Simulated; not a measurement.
# Calculated records

```json
{"subject": "Simulated STM of 1T-CoClBr, 2 layers, AB", "lattice_ang": [[3.4013, 0.0, -0.0], [-1.7006, 2.9456, -0.0], [0.0, 0.0, 25.0899]], "atoms": [["Br", 0.6667, 0.3333, 0.3388], ["Co", 1.0, 1.0, 0.393], ["Cl", 0.3333, 0.6667, 0.4399], ["Br", 0.0, 0.0, 0.5605], ["Co", 0.3333, 0.6667, 0.6144], ["Cl", 0.6667, 0.3333, 0.6612]], "method": "plane-wave DFT, LDA, built-in PAW; Tersoff-Hamann images (and 2 further levels or steps)", "program": "unnamed code", "settings_of_one_run": "cutoff 420 eV, 18×18×1 k-mesh, smearing width 0.05 eV, collinear spin, surface 1T-CoClBr, 2 layers, AB, biases (-1, -1.5, -2.5, 1, 1.5, 2.5) V, heights (2.5, 4) Å, starting moments 0.04 0.83 0.06 -0.04 -0.77 -0.05 μB", "cost": "4 runs, 3.7 min in all on 4 threads of Intel Xeon Platinum 8559C (Emerald Rapids), shared host (the runs of this entry)", "notes": "In doubt: warnings of the run leave room for a lower electronic state (in some of the runs), so energies may not be the lowest and differences between runs may mislead. The run is spin-polarised, with a total moment of 0.06 μB a cell (absolute 1.99). The program’s warnings: other magnetic order and xc potential rough in thin density. Spin-orbit coupling is left out. The program flags that a lower electronic or magnetic state may exist in some of these runs, so differences between them are in doubt.", "results": {"work_function": "5.30 eV", "filled_states_sample_bias_minus_1_v_setpoint_the_mean_density_at_2p5_a": "corrugation 0.39 Å, highest over Cl", "filled_states_sample_bias_minus_1_v_setpoint_the_mean_density_at_4_a": "corrugation 0.10 Å, highest over Cl", "filled_states_sample_bias_minus_1p5_v_setpoint_the_mean_density_at_2p5_a": "corrugation 0.44 Å, highest over Cl", "filled_states_sample_bias_minus_1p5_v_setpoint_the_mean_density_at_4_a": "corrugation 0.13 Å, highest over Cl", "filled_states_sample_bias_minus_2p5_v_setpoint_the_mean_density_at_2p5_a": "corrugation 0.45 Å, highest over Cl", "filled_states_sample_bias_minus_2p5_v_setpoint_the_mean_density_at_4_a": "corrugation 0.13 Å, highest over Cl", "empty_states_sample_bias_plus_1_v_setpoint_the_mean_density_at_2p5_a": "corrugation 0.27 Å, highest over Cl", "empty_states_sample_bias_plus_1_v_setpoint_the_mean_density_at_4_a": "corrugation 0.074 Å, highest over Cl", "empty_states_sample_bias_plus_1p5_v_setpoint_the_mean_density_at_2p5_a": "corrugation 0.28 Å, highest over Cl", "empty_states_sample_bias_plus_1p5_v_setpoint_the_mean_density_at_4_a": "corrugation 0.082 Å, highest over Cl", "empty_states_sample_bias_plus_2p5_v_setpoint_the_mean_density_at_2p5_a": "corrugation 0.28 Å, highest over Cl", "empty_states_sample_bias_plus_2p5_v_setpoint_the_mean_density_at_4_a": "corrugation 0.082 Å, highest over Cl"}}
```

[Logs are printed without paths, hosts, clocks, repeated set-up lines and the standing remarks that a program may print on its own settings, such as how far it seeks lower states.]

[Hosts, paths, dates, database ids (printed as entryN), source tags and the programs' standing remarks are cut or masked in the printed files.]
